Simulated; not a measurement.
# Offsets and T(E) for GaN/AlN, part 4 of 4

Wanted: offsets, T(E) and decay with thickness for GaN/AlN. The lead is GaN wurtzite(0001) and the layer set into it AlN wurtzite(0001), on a common net of side 3.22 Å (+0.0 % and +2.9 % against typed lattice constants near PBE's). Layer spacings come from each crystal relaxed along the normal on that net, and the joins take bond lengths estimated from both crystals. The first steps treat the bulk crystals alone.

PBE DFT, plane waves, PAW files (the session's first sound run).

So far. Step 9 (Aligning the bands): The valence offset is -0.64 eV. The program warns that the averaged potential varies by up to 0.68 eV inside a window, over its limit of 0.03 eV, so these middles are not quite bulk-like. The climbs have opposite signs, a built-in field, so the offset depends on where the windows lie.

## 12. T(E) with relaxed joins

This step: PBE DFT, plane waves, PAW files; ballistic transmission by layer matching, the first crystal as both leads.

T(E) again on the relaxed positions.

input.yaml

```yaml
crystal:
  lattice:
    - [3.22, 0.0, 0.0]
    - [-1.61, 2.7886018002, 0.0]
    - [0.0, 0.0, 35.7615549267]
  atoms:
    - { symbol: "N", position: [0.3333333333, 0.6666666667, 0.0002888143] }
    - { symbol: Ga, position: [0.6666666667, 0.3333333333, 0.0182387461] }
    - { symbol: "N", position: [0.6666666667, 0.3333333333, 0.0736003441] }
    - { symbol: Ga, position: [0.3333333333, 0.6666666667, 0.0912328927] }
    - { symbol: "N", position: [0.3333333333, 0.6666666667, 0.1465648273] }
    - { symbol: Ga, position: [0.6666666667, 0.3333333333, 0.1646040184] }
    - { symbol: "N", position: [0.6666666667, 0.3333333333, 0.2198472409] }
    - { symbol: Ga, position: [0.3333333333, 0.6666666667, 0.2378864321] }
    - { symbol: "N", position: [0.3333333333, 0.6666666667, 0.2931296546] }
    - { symbol: Ga, position: [0.6666666667, 0.3333333333, 0.3111688457] }
    - { symbol: "N", position: [0.6666666667, 0.3333333333, 0.3664120682] }
    - { symbol: Ga, position: [0.3333333333, 0.6666666667, 0.3844512594] }
    - { symbol: "N", position: [0.3333333333, 0.6666666667, 0.4398180077] }
    - { symbol: Ga, position: [0.6666666667, 0.3333333333, 0.4574503043] }
    - { symbol: "N", position: [0.6666666667, 0.3333333333, 0.5128371908] }
    - { symbol: Ga, position: [0.3333333333, 0.6666666667, 0.5305688545] }
    - { symbol: "N", position: [0.3333333333, 0.6666666667, 0.5860720517] }
    - { symbol: Al, position: [0.6666666667, 0.3333333333, 0.6016224708] }
    - { symbol: "N", position: [0.6666666667, 0.3333333333, 0.6549127178] }
    - { symbol: Al, position: [0.3333333333, 0.6666666667, 0.6707356384] }
    - { symbol: "N", position: [0.3333333333, 0.6666666667, 0.7239814989] }
    - { symbol: Al, position: [0.6666666667, 0.3333333333, 0.7397952312] }
    - { symbol: "N", position: [0.6666666667, 0.3333333333, 0.793039768] }
    - { symbol: Al, position: [0.3333333333, 0.6666666667, 0.8088558319] }
    - { symbol: "N", position: [0.3333333333, 0.6666666667, 0.8620992862] }
    - { symbol: Al, position: [0.6666666667, 0.3333333333, 0.877918546] }
    - { symbol: "N", position: [0.6666666667, 0.3333333333, 0.9311643961] }
    - { symbol: Al, position: [0.3333333333, 0.6666666667, 0.9469400453] }
kpoints:
  mp_grid: { grid: [12, 12, 1] }
scf:
  occupations: { method: fixed }
  max_iter: 120
hamiltonian:
  xc: pbe
output:
  eigenvalues: true
  dos: null
  transmission:
    leads: [[6, 10]]
    kpoints: [[0.0, 0.0]]
    e_range: [-1.5, 3.7]
    de: 0.07
  write_potential: true
  write_density: true
  volumetric_format: npy
checkpoint:
  write: relaxed.run
  compress: false
  write_wavefunctions: false
```

Run with:

```sh
dft run input.yaml --threads 4 --pin off --max-ram 10240MiB --backend cpu --events-out ev --progress --plain --runs-dir out
```

Numbers of over 12 decimals in the logs are rounded to 6 here.

Output:

```text
[...]
Crystal: 28 atoms, lattice volume = 321.114 Å³
Basis set: ecut = 420 eV, 6371 PW (Γ)
Bands: 124, of which v1, the nominal top of the filled ones, is band 96 counted from 1 (95 counted from 0)
Symmetry: 6 space group operations
[...]
k-points: 19 of 144 (time reversal used)
[...]
SCF iter   1: F=—  HF=-38888.554889 eV  |F-HF|=—  |Δ(HF+E_count)|=         —  Δρ=1.10e-3  dr2=1.98e-2  ethr=1.77e-3  ⟨swp⟩=4.8  Hψ=7788  notcnv=0  defer=481
[...]
SCF iter   8: F=-38888.553286 eV  HF=-38888.553286 eV  |F-HF|=4.96e-9  |Δ(HF+E_count)|=   4.94e-8  Δρ=2.26e-6  dr2=1.92e-8  ethr=5.21e-11  ⟨swp⟩=2.5  Hψ=4644  notcnv=0
SCF 1 converged in 8 iterations: F = -38888.553286 eV  dr2 = 1.92e-8
[...]
transmission: 7 of 48 steps passed
transmission: 15 of 48 steps passed
[...]
transmission: 48 of 48 steps passed
SCF converged after 8 iterations
Free energy (F): -38888.553286 eV
[...]
Internal energy: -38888.553286 eV  (E = F + TS)
E sigma→0 (E₀):  -38888.553286 eV
Fermi energy:    8.637311 eV
[...]
--- Band table (eV; the first three rows and the last of 19) ---
  k-point 0: bands = [... 92 lower, 8.3804, 8.3804, 8.6373, 8.6373, 10.2022, 10.9009, 11.3797, 11.9270, ... 24 higher]
  k-point 1: bands = [... 92 lower, 8.2982, 8.3003, 8.3832, 8.5690, 10.6889, 11.2979, 11.7523, 12.2471, ... 24 higher]
  k-point 2: bands = [... 92 lower, 7.9772, 8.0881, 8.2293, 8.3784, 11.5151, 12.0131, 12.4233, 12.8285, ... 24 higher]
  k-point 18: bands = [... 92 lower, 6.9010, 6.9297, 7.2944, 7.3458, 13.1249, 13.5553, 13.7553, 14.2836, ... 24 higher]
--- Transmission ---
  basis      : 85 plane waves across, 48 finite elements along
  points     : 1, as listed
[...]
channels       : 0.000000e0 a spin
[...]
slowest decay  : 0.1238 /Å at (0.0000, 0.0000)
  junction   : crystal 0 to crystal 0, 9.17 to 39.70 Å
    transmission   : 0.000000e0 a spin
[...]
```

The job ended after 13 s (4 threads of Intel Xeon 6975P-C (Granite Rapids), shared host; peak memory 1.4 GiB; 49 s of CPU time).

The run converged, but its result is set aside: the leads' potential steps by 362 meV from one period to the next, far too much for a lead.

## 13. Band offsets on the relaxed joins

This step: Band offsets by the line-up of averaged potentials, PBE DFT, plane waves, PAW files.

The spacings at the joins set the interface dipole, so the alignment is repeated on the relaxed stack.

align.yaml

```yaml
offset:
  left: { bulk: { run: GaN.run }, window: [5.671, 12.652], period: 5.2414 }
  right: { bulk: { run: AlN.run }, window: [24.65, 29.589], period: 4.932 }
  interface: { run: relaxed.run, axis: 3 }
```

Run with:

```sh
dft align-bands align.yaml -- --threads 4 --pin off
```

Output:

```text
valence offset -0.407 eV, conduction offset +1.354 eV (right less left)
[...]
line-up +0.0947 eV
[...]
```

Run time: 0.19 s. Hardware: 4 threads.

This step gave:

* valence-band offset: -0.4067 eV
* conduction-band offset: 1.354 eV
* line-up of the mean potentials: 0.09472 eV
* climb of the potential across the left window: -0.4623 eV
* climb of the potential across the right window: 0.3702 eV

The valence offset is -0.41 eV. The program warns that the averaged potential varies by up to 0.46 eV inside a window, over its limit of 0.03 eV, so these middles are not quite bulk-like. The climbs have opposite signs, a built-in field, so the offset depends on where the windows lie. By hand: the valence edge lies +4.116 eV from the mean potential in the first crystal and +3.615 eV in the second, and the means differ by +0.095 eV across the join, so the offset is (+3.615) − (+4.116) + (+0.095) = -0.407 eV.

## 14. A repeat with changed settings

This step: PBEsol DFT, plane waves, PAW files; ballistic transmission by layer matching, the first crystal as both leads; changed: hamiltonian.xc = "pbesol", scf.algorithm = "direct_min".

System of this step: GaN (16) / AlN (4). The cell holds 20 atoms: 10 N, 8 Ga and 2 Al. Its edges and angles: a = 3.220 Å, b = 3.220 Å, c = 25.898 Å, α = 90.0°, β = 90.0°, γ = 120.0°. Regions: 0: GaN, 16 atoms (8 N and 8 Ga); 1: AlN, 4 atoms (2 N and 2 Al). The structure's axis is c.

This run repeats an earlier one, its twin (the barrier run, GaN 16 / AlN 4), with two settings changed (hamiltonian.xc, scf.algorithm; files written aside). It is meant to test how much rests on the functional and whether the numerical route changes the result or only the time. Where the input is shown as a difference, that is against the step before, not the twin.

input.yaml

```yaml
crystal:
  lattice:
    - [3.22, 0.0, 0.0]
    - [-1.61, 2.7886018002, 0.0]
    - [0.0, 0.0, 25.8975479665]
  atoms:
    - { symbol: "N", position: [0.3333333333, 0.6666666667, 0.0] }
    - { symbol: Ga, position: [0.6666666667, 0.3333333333, 0.024910062] }
    - { symbol: "N", position: [0.6666666667, 0.3333333333, 0.1011946407] }
    - { symbol: Ga, position: [0.3333333333, 0.6666666667, 0.1261047027] }
    - { symbol: "N", position: [0.3333333333, 0.6666666667, 0.2023892813] }
    - { symbol: Ga, position: [0.6666666667, 0.3333333333, 0.2272993433] }
    - { symbol: "N", position: [0.6666666667, 0.3333333333, 0.303583922] }
    - { symbol: Ga, position: [0.3333333333, 0.6666666667, 0.328493984] }
    - { symbol: "N", position: [0.3333333333, 0.6666666667, 0.4047785627] }
    - { symbol: Ga, position: [0.6666666667, 0.3333333333, 0.4296886247] }
    - { symbol: "N", position: [0.6666666667, 0.3333333333, 0.5059732034] }
    - { symbol: Ga, position: [0.3333333333, 0.6666666667, 0.5308832653] }
    - { symbol: "N", position: [0.3333333333, 0.6666666667, 0.607167844] }
    - { symbol: Ga, position: [0.6666666667, 0.3333333333, 0.632077906] }
    - { symbol: "N", position: [0.6666666667, 0.3333333333, 0.7083624847] }
    - { symbol: Ga, position: [0.3333333333, 0.6666666667, 0.7332725467] }
    - { symbol: "N", position: [0.3333333333, 0.6666666667, 0.8086938729] }
    - { symbol: Al, position: [0.6666666667, 0.3333333333, 0.8297433735] }
    - { symbol: "N", position: [0.6666666667, 0.3333333333, 0.9039153102] }
    - { symbol: Al, position: [0.3333333333, 0.6666666667, 0.9249648108] }
kpoints:
  mp_grid: { grid: [12, 12, 1] }
scf:
  occupations: { method: fixed }
  max_iter: 120
  algorithm: direct_min
hamiltonian:
  xc: pbesol
output:
  eigenvalues: true
  transmission:
    leads: [[6, 10]]
    kpoints: [[0.0, 0.0]]
    e_range: [-1.5, 3.7]
    de: 0.07
  write_potential: true
  write_density: true
  volumetric_format: npy
```

Run with:

```sh
dft run input.yaml --threads 4 --pin off --max-ram 10240MiB --backend cpu --events-out ev --progress --plain --runs-dir out
```

Output:

```text
[...]
davidson cushion auto → on  (no smearing: the cushion is to keep the highest requested band from converging to the state above it; pin scf.eigensolver.cushion to override)
Crystal: 20 atoms, lattice volume = 232.542 Å³
Basis set: ecut = 420 eV, 4635 PW (Γ)
Bands: 100, of which v1, the nominal top of the filled ones, is band 80 counted from 1 (79 counted from 0)
Symmetry: 6 space group operations
[...]
k-points: 19 of 144 (time reversal used)
[...]
SCF iter   1: F=—  HF=-34794.492851 eV  |F-HF|=—  |Δ(HF+E_count)|=         —  Δρ=1.20e-2  dr2=3.56e-1  ethr=1.77e-3  ⟨swp⟩=8.1  Hψ=9075  notcnv=0
[...]
SCF iter   7: F=-34794.392363 eV  HF=-34794.392363 eV  |F-HF|=2.50e-8  |Δ(HF+E_count)|=   1.01e-7  Δρ=3.27e-6  dr2=2.67e-8  ethr=2.89e-10  ⟨swp⟩=4.0  Hψ=5640  notcnv=0
SCF 1 converged in 7 iterations: F = -34794.392363 eV  dr2 = 2.67e-8
[...]
transmission: 7 of 33 steps passed
transmission: 11 of 33 steps passed
[...]
transmission: 33 of 33 steps passed
SCF converged after 7 iterations
Stability not checked: this state was not tested for a lower state beside it, because a direct minimisation reached the state, and no test of it is asked (direct_minimisation; see scf.lower_state_search)
Free energy (F): -34794.392363 eV
[...]
Internal energy: -34794.392363 eV  (E = F + TS)
E sigma→0 (E₀):  -34794.392363 eV
Fermi energy:    8.910058 eV
[...]
--- Band table (eV; the first three rows and the last of 19) ---
  k-point 0: bands = [... 76 lower, 8.6788, 8.6788, 8.9101, 8.9101, 10.5218, 11.3464, 11.6366, 12.4075, ... 16 higher]
  k-point 1: bands = [... 76 lower, 8.5346, 8.6009, 8.6551, 8.8409, 11.0625, 11.7035, 11.9981, 12.7491, ... 16 higher]
  k-point 2: bands = [... 76 lower, 8.1920, 8.3901, 8.4824, 8.6479, 11.9282, 12.3602, 12.6717, 13.2869, ... 16 higher]
  k-point 18: bands = [... 76 lower, 7.0766, 7.0964, 7.4015, 7.4127, 13.5484, 14.0708, 14.2475, 14.7585, ... 16 higher]
--- Transmission ---
  basis      : 85 plane waves across, 33 finite elements along
  points     : 1, as listed
[...]
channels       : 0.000000e0 a spin
[...]
slowest decay  : 0.1163 /Å at (0.0000, 0.0000)
  junction   : crystal 0 to crystal 0, 14.41 to 35.07 Å
    transmission   : 0.000000e0 a spin
[...]
```

Run time: 23 s. Hardware: 4 threads; peak memory 1.7 GiB.

The run converged, but its result is set aside: the leads' potential steps by 343 meV from one period to the next, far too much for a lead.

## 15. A check of the settings

This step: PBE DFT, plane waves, PAW files; ballistic transmission by layer matching, the first crystal as both leads; changed: crystal.lattice = [[2.254, 0.0, 0.0], [-1.127, 1.95202126, 0.0], [0.0, 0.0, 18.12828358]].

This run repeats an earlier one, its twin (the barrier run, GaN 16 / AlN 4), with one setting changed (crystal.lattice; files written aside). The setting was drawn as a possible misstep, on purpose. Where the input is shown as a difference, that is against the step before, not the twin.

The cell differs from the one that the last finished run ended in (a 3.220 → 2.254 Å, b 3.220 → 2.254 Å, c 25.898 → 18.128 Å).

input.yaml, as its differences from that of step 14:

```diff
@@ -2,5 +2,5 @@
   lattice:
-    - [3.22, 0.0, 0.0]
-    - [-1.61, 2.7886018002, 0.0]
-    - [0.0, 0.0, 25.8975479665]
+    - [2.254, 0.0, 0.0]
+    - [-1.127, 1.95202126, 0.0]
+    - [0.0, 0.0, 18.12828358]
   atoms:
@@ -31,5 +31,4 @@
   max_iter: 120
-  algorithm: direct_min
 hamiltonian:
-  xc: pbesol
+  xc: pbe
 output:
```

Output:

```text
[...]
Crystal: 20 atoms, lattice volume = 79.762 Å³
Basis set: ecut = 420 eV, 1549 PW (Γ)
Bands: 100, of which v1, the nominal top of the filled ones, is band 80 counted from 1 (79 counted from 0)
Symmetry: 6 space group operations
[...]
k-points: 19 of 144 (time reversal used)
[...]
SCF iter   1: F=—  HF=-34881.109437 eV  |F-HF|=—  |Δ(HF+E_count)|=         —  Δρ=1.06e-1  dr2=5.97e1  ethr=1.77e-3  ⟨swp⟩=7.8  Hψ=8834  notcnv=0  defer=341
[...]
SCF iter  18: F=-34876.731623 eV  HF=-34876.731623 eV  |F-HF|=1.46e-9  |Δ(HF+E_count)|=   4.04e-8  Δρ=5.41e-6  dr2=7.74e-9  ethr=6.25e-11  ⟨swp⟩=30.9  Hψ=18790  notcnv=0
SCF 1 converged in 18 iterations: F = -34876.731623 eV  dr2 = 7.74e-9
[...]
transmission: 5 of 30 steps passed
transmission: 9 of 30 steps passed
[...]
transmission: 30 of 30 steps passed
SCF converged after 18 iterations
Free energy (F): -34876.731623 eV
[...]
Internal energy: -34876.731623 eV  (E = F + TS)
E sigma→0 (E₀):  -34876.731623 eV
Fermi energy:    37.269904 eV
[...]
--- Band table (eV; the first three rows and the last of 19) ---
  k-point 0: bands = [... 76 lower, 36.4264, 36.4264, 37.2699, 37.2699, 43.1532, 44.0370, 44.6852, 45.2784, ... 16 higher]
  k-point 1: bands = [... 76 lower, 35.8106, 36.1614, 36.6852, 37.0274, 43.1743, 43.9906, 44.5856, 45.1265, ... 16 higher]
  k-point 2: bands = [... 76 lower, 35.0337, 35.3768, 35.4342, 36.3492, 42.9067, 43.6305, 44.0286, 44.3163, ... 16 higher]
  k-point 18: bands = [... 76 lower, 30.7678, 30.9944, 31.8615, 32.2086, 37.8427, 39.0103, 39.9027, 42.5247, ... 16 higher]
--- Transmission ---
  basis      : 37 plane waves across, 30 finite elements along
  points     : 1, as listed
[...]
crystal 0  : Ga2N2, at the sites [6, 10], period 3.6690 Å, over 14.68 Å; its Hamiltonian steps by up to 1272.8 meV: too much for a lead, lay more layers or, if its atoms are ordered, name the step of that order
[...]
channels       : 0.000000e0 a spin
[...]
slowest decay  : 0.4194 /Å at (0.0000, 0.0000)
  junction   : crystal 0 to crystal 0, 7.57 to 22.03 Å
    transmission   : 0.000000e0 a spin
[...]
```

It took 7.6 s on 4 threads; peak memory 0.58 GiB.

Residual by cycle:

cycle, log10 residual and a bar from the least value:
```
        1        1.8 ##############################
        3        1.8 ##############################
        4        1.1 ############################
        6        0.4 ##########################
        7       -0.3 ########################
        9       -1.0 ######################
       10       -1.1 #####################
       12       -2.9 ################
       13       -3.4 ##############
       15       -5.4 ########
       16       -6.0 ######
       18       -8.1
```

The run finished. A setting was moved off its sound value on purpose, so it serves as a test and not as the result.

The fault put into the input: a lattice far too small (crystal.lattice).

## 16. What came out

| Quantity | Value |
| --- | --- |
| valence-band offset (barrier less lead) | -0.641 eV |
| conduction-band offset (barrier less lead) | 1.12 eV |
| valence-band offset, relaxed joins | -0.407 eV |
| conduction-band offset, relaxed joins | 1.35 eV |

On joins as laid the valence offset is -0.64 eV and the conduction offset +1.12 eV. The second crystal's gap straddles the lead's (type I), so it is a barrier for electrons and for holes. The averaged potential climbs by up to 0.68 eV across a window, a built-in field, so the offset depends on where it is read. The offsets join the lowest edges, whatever their valley, so carriers of one wavevector can meet a higher barrier. On relaxed joins the offsets are -0.41 and +1.35 eV. The averaged potential varies inside a window by more than the smaller offset, so the type isn't settled. A semilocal functional narrows gaps, and that error enters the offsets. The transmission is the mean over the listed wavevectors alone, without spin-orbit coupling.

[Logs are printed without paths, hosts, clocks, repeated set-up lines and the standing remarks that a program may print on its own settings, such as how far it seeks lower states.]

[Hosts, paths, dates, database ids (printed as entryN), source tags and the programs' standing remarks are cut or masked in the printed files.]
